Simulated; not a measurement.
# Photoemission of amorphous ZrO2, part 7 of 7

How wide do site differences make the core lines of amorphous ZrO2?

DFT, PBEsol, plane-wave PAW, default files, scalar-relativistic.

So far. Step 7 (Valence states): The largest force component on a free atom is 0.017 eV/Å, so the atoms are at rest for these settings too.

## (8) Core levels by total-energy differences

XPS shifts tell sites apart. Each chosen atom gets a core hole in a self-consistent pass of its own.

File input.yaml:

```yaml
crystal:
  lattice:
    - [8.1976756588, 0.0, 0.0]
    - [0.0, 8.1976756588, 0.0]
    - [0.0, 0.0, 8.1976756588]
  atoms:
    - { symbol: Zr_h, position: [0.3113031813, 0.3058336097, 0.5035188731] }
    - { symbol: Zr_h, position: [0.3730545093, 0.8000729879, 0.5645092744] }
    - { symbol: Zr_h, position: [1.004148251, 0.4027429337, 0.9827529652] }
    - { symbol: Zr, position: [0.6283896, 0.8529537294, 0.877895611] }
    - { symbol: Zr, position: [0.8473780011, 0.7591496313, 0.550399292] }
    - { symbol: Zr, position: [0.5961454815, 0.9657002568, 0.2996136314] }
    - { symbol: Zr, position: [0.4547384561, 0.4960483048, 0.7966291301] }
    - { symbol: Zr, position: [0.7090738685, 0.4269826251, 0.3718208703] }
    - { symbol: Zr, position: [0.3536845932, 0.1467194922, 0.937346648] }
    - { symbol: Zr, position: [0.7418413914, 0.1589236521, 0.6625216067] }
    - { symbol: Zr, position: [0.1030602914, 0.7876879047, -0.1504440007] }
    - { symbol: Zr, position: [0.3514219792, 0.5718575383, 0.1589105556] }
    - { symbol: Zr, position: [0.906532393, 0.7178698971, 0.1725635601] }
    - { symbol: Zr, position: [0.1645696444, 0.0359439173, 0.2715467165] }
    - { symbol: O_h, position: [0.1194787345, 0.7965761098, 0.6065400039] }
    - { symbol: O_h, position: [0.4490057235, 0.3613631491, 1.0066663339] }
    - { symbol: O_h, position: [0.1125916965, 0.5693465959, 0.1986752823] }
    - { symbol: O, position: [0.7326370636, -0.0965884191, 0.0983088011] }
    - { symbol: O, position: [0.2156757505, 0.5657571147, 0.906941443] }
    - { symbol: O, position: [0.578748444, 0.341407509, 0.6232013701] }
    - { symbol: O, position: [0.1403624692, 0.2079255488, 1.0654446335] }
    - { symbol: O, position: [1.0940269976, -0.1140879236, 0.0714658311] }
    - { symbol: O, position: [0.4084622312, 0.0385186604, 0.1529042247] }
    - { symbol: O, position: [0.3502700984, 0.8965448585, 0.8123746118] }
    - { symbol: O, position: [0.7229213, 0.1773675214, 0.3878457319] }
    - { symbol: O, position: [0.8576604808, 0.9143406807, 0.757202654] }
    - { symbol: O, position: [0.3260391871, 0.5555324371, 0.5882650204] }
    - { symbol: O, position: [0.8682491201, 0.5198444474, 0.5298600427] }
    - { symbol: O, position: [0.6288092512, 0.9302875188, 0.5477820716] }
    - { symbol: O, position: [0.2804090268, 0.2803142399, 0.7433335123] }
    - { symbol: O, position: [0.7077578971, 0.7037319154, 0.3378377684] }
    - { symbol: O, position: [0.5112834674, 0.6667255625, 0.9943298431] }
    - { symbol: O, position: [-0.034235035, 0.8867167444, 0.3575126699] }
    - { symbol: O, position: [-0.1066664682, 0.2826252285, 0.8066455377] }
    - { symbol: O, position: [1.1114782468, 0.2396778296, 0.390323784] }
    - { symbol: O, position: [0.3903085656, 0.7707583421, 0.3171572003] }
    - { symbol: O, position: [0.3515270929, 0.0512071914, 0.4568334789] }
    - { symbol: O, position: [0.5912184171, 0.0971820973, 0.8453986056] }
    - { symbol: O, position: [0.4566683237, 0.4192034391, 0.3244586906] }
    - { symbol: O, position: [0.9086608707, 0.6466630707, -0.0750137865] }
    - { symbol: O, position: [0.8297109835, 0.4496950213, 0.1590069038] }
    - { symbol: O, position: [0.6009327213, 0.6784848431, 0.6938348062] }
kpoints:
  mp_grid: { grid: [2, 2, 2] }
scf:
  occupations: { method: fermi_dirac, width: 0.03 }
  n_extra_bands: 29
hamiltonian:
  xc: pbesol
  pseudopotentials: { kind: paw }
output:
  forces: true
  core_levels:
    shells: { Zr_h: "3d", O_h: "1s" }
    counted_from: conduction_bottom
    add_spin: false
```

Run with:

```bash
$ dft run input.yaml --threads 8 --pin off --max-ram 40960MiB --backend cuda --events-out ev --progress --plain --runs-dir out
```

Numbers of over 12 decimals in the logs are rounded to 6 here.

The program printed:

```text
[...]
Crystal: 42 atoms, lattice volume = 550.899 Å³
Basis set: ecut = 420 eV, 10827 PW (Γ), exchange–correlation on 120×120×120 points (8 copies of the dense FFT grid, shifted against one another)
Bands: 197, of which v1, the nominal top of the filled ones, is band 168 counted from 1 (167 counted from 0)
Symmetry: 1 space group operations
[...]
k-points: 8
[...]
SCF iter   1: F=—  HF=-73570.457113 eV  |F-HF|=—  |Δ(HF+E_count)|=         —  Δρ=1.65e-2  dr2=1.28e0  ethr=1.77e-3  ⟨swp⟩=5.0  Hψ=5818  notcnv=0  defer=34
[...]
SCF iter   6: F=—  HF=-73570.167897 eV  |F-HF|=—  |Δ(HF+E_count)|=   9.58e-4  Δρ=8.01e-5  dr2=4.13e-5  ethr=6.43e-8  ⟨swp⟩=2.0  Hψ=2086  notcnv=0  defer=188
[...]
SCF iter   9: F=—  HF=-73570.168272 eV  |F-HF|=—  |Δ(HF+E_count)|=   2.02e-6  Δρ=7.72e-6  dr2=3.72e-7  ethr=4.64e-10  ⟨swp⟩=2.0  Hψ=2088  notcnv=0  defer=188
[...]
SCF iter  11: F=-73570.168272 eV  HF=-73570.168272 eV  |F-HF|=1.15e-8  |Δ(HF+E_count)|=   5.38e-8  Δρ=1.50e-6  dr2=1.71e-8  ethr=2.98e-11  ⟨swp⟩=4.0  Hψ=4318  notcnv=0
SCF 1 converged in 11 iterations: F = -73570.168272 eV  dr2 = 1.71e-8
[...]
NSCF: frozen V_eff on 8 k-points
the band table was solved once the SCF had ended and its energy, with any forces and stress, was formed, with the checks that follow a solve (6506 applications of the Hamiltonian). They found nothing against the state; the energy, forces and stress were not computed again (output.eigenvalues in the input reference)
[...]
SCF converged after 11 iterations
[...]
--- Core levels from the conduction bottom, as differences alone (as output.core_levels.counted_from types it; a hole's nearest image at 8.2 Å) ---
  the holes have no spin, as output.core_levels.add_spin types it
  atom         alike  shell      binding/eV   shift/eV difference/eV images/eV   SCF
  Zr_h 0           1     3d               –     +0.000       180.527         –    24
  Zr_h 1           1     3d               –     +0.077       180.604         –    25
  Zr_h 2           1     3d               –     +0.194       180.721         –    25
  O_h 14           1     1s               –     +0.000       527.943         –    19
  O_h 15           1     1s               –     +0.071       528.015         –    19
  O_h 16           1     1s               –     +0.018       527.962         –    17
  the dataset of Zr_h with a 3d hole: scattering error 0.000 eV; free atom: scalar-relativistic, large and small components
  the two lines of Zr_h's 3d: 3d3/2 +1.430 eV and 3d5/2 -0.953 eV off its levels, 2 : 3 in strength
  the dataset of O_h with a 1s hole: scattering error 0.001 eV (0.001 eV in the local channel); free atom: scalar-relativistic, large and small components
```

Run time: 9.2 s. Hardware: 1 × NVIDIA GB200 with 8 threads of Arm Neoverse V2, shared host; peak memory 1.6 GiB.

Levels are total-energy differences with one electron taken from the core. The electron stays in the lowest empty state, so these are excitation energies, not binding energies. The hole's nearest image is 8.2 Å away, and the holes carry no spin, so absolute levels are rough.

```
atom  region  shell  level (eV)  shift (eV)  potential at nucleus, shift (V)     j lines (eV)  doubts
 Zr1       -     3d      180.53       -0.19                            -0.47  181.96 / 179.57       -
 Zr2       -     3d      180.60       -0.12                            -0.05  182.03 / 179.65       -
 Zr3       -     3d      180.72       +0.00                            +0.00  182.15 / 179.77       -
 O15       -     1s      527.94       -0.02                            +0.23                -       -
 O16       -     1s      528.01       +0.05                            +0.08                -       -
 O17       -     1s      527.96       +0.00                            +0.00                -       -
```

Levels of p, d and f shells are means over their two j lines, weighted by degeneracy; the splitting comes from the atom's own solve. Shifts count from the last listed atom of each element. With the electron kept in the cell, its attraction to the hole differs by site and enters these shifts. A higher potential at the nucleus binds core electrons more tightly, so that column is a rough initial-state shift.

The Zr 3d lines of the listed atoms alone (other atoms of the cell aren't counted), as Gaussians 0.8 eV wide, no depth weighting. Table of intensity by Zr 3d level; read off at these points:

```
Zr 3d level (eV)  intensity (%)
         178.250         0.0260
         178.500          0.376
         178.750           3.21
         179.000           16.4
         179.250           49.5
         179.500           89.6
         179.660          100.0
         179.750           97.0
         180.000           62.9
         180.250           24.5
         180.500           5.71
         180.750          0.862
         181.000          0.800
         181.250           4.91
         181.500           19.6
         181.750           46.5
         182.000           66.1
         182.041           66.7
         182.250           56.3
         182.500           28.7
         182.750           8.80
         183.000           1.61
         183.250          0.176
         183.500         0.0115
```

The O 1s lines of the listed atoms alone (other atoms of the cell aren't counted), as Gaussians 0.5 eV wide, no depth weighting. Table of intensity by O 1s level; read off at these points:

O 1s level (eV), intensity (%) and a bar:
```
   527.00          0 
   527.10          0 
   527.20          0 
   527.30          1 
   527.40          3 #
   527.50          9 ###
   527.60         22 #######
   527.70         44 #############
   527.80         72 ######################
   527.90         94 ############################
   527.97        100 ##############################
   528.00         99 ##############################
   528.10         84 #########################
   528.20         57 #################
   528.30         31 #########
   528.40         14 ####
   528.50          5 #
   528.60          1 
   528.70          0 
   528.80          0 
   528.90          0
```

At this level the gap is 3.48 eV on the k-mesh of the self-consistent run, which can miss the band edges.

## (9) Summary of results

```json
{
 "strongest listed peak within 13 eV of the zero, at 1486.7 eV": "3.8 eV binding, mostly Zr 4d",
 "strongest listed peak within 13 eV of the zero, at 21.2 eV": "1.2 eV binding, mostly O 2p",
 "Zr 4d centre of the filled part": "-5.44 eV (2.3 states an atom)",
 "spread of the Zr level over the listed sites": "0.19 eV",
 "spread of the O level over the listed sites": "0.07 eV"
}
```

What this shows: Over the listed sites the core levels spread as follows: Zr 0.19 eV and O 0.07 eV. Among the sites run, the most bound Zr 3d level is that of Zr3, bonded to 6 O; the least bound, 0.19 eV shallower, that of Zr1, bonded to 6 O. These are excitation energies with the electron kept in the cell, so its attraction to the hole, which differs by site, enters the order. At 21.2 eV the valence spectrum has its highest listed peaks within 10.8 eV at 1.2 eV (O 2p), 1.9 eV (O 2p) and 3.6 eV (O 2p). At 1486.7 eV the valence spectrum has its highest listed peak within 13 eV at 3.8 eV (Zr 4d), and the deeper Zr 4p line at 25.6 eV is higher still (without the spin–orbit splitting that a measurement shows). The shell named is the one with most of the intensity, cross sections included, not always the one with most states there. The spectra rest on a 2×2×2 mesh, so closely spaced maxima can be ripples of the mesh. The dynamics last under a picosecond in a cell of a few dozen atoms, so the model holds more coordination defects than a real glass, and only a few sites got holes.

[Logs are printed without paths, hosts, clocks, repeated set-up lines and the standing remarks that a program may print on its own settings, such as how far it seeks lower states.]

[Hosts, paths, dates, database ids (printed as entryN), source tags and the programs' standing remarks are cut or masked in the printed files.]

[Maps of the electrostatic potential energy from the program leave out the sawtooth potential of an applied field or a dipole correction, so their vacuum need not be flat; work functions include it.]
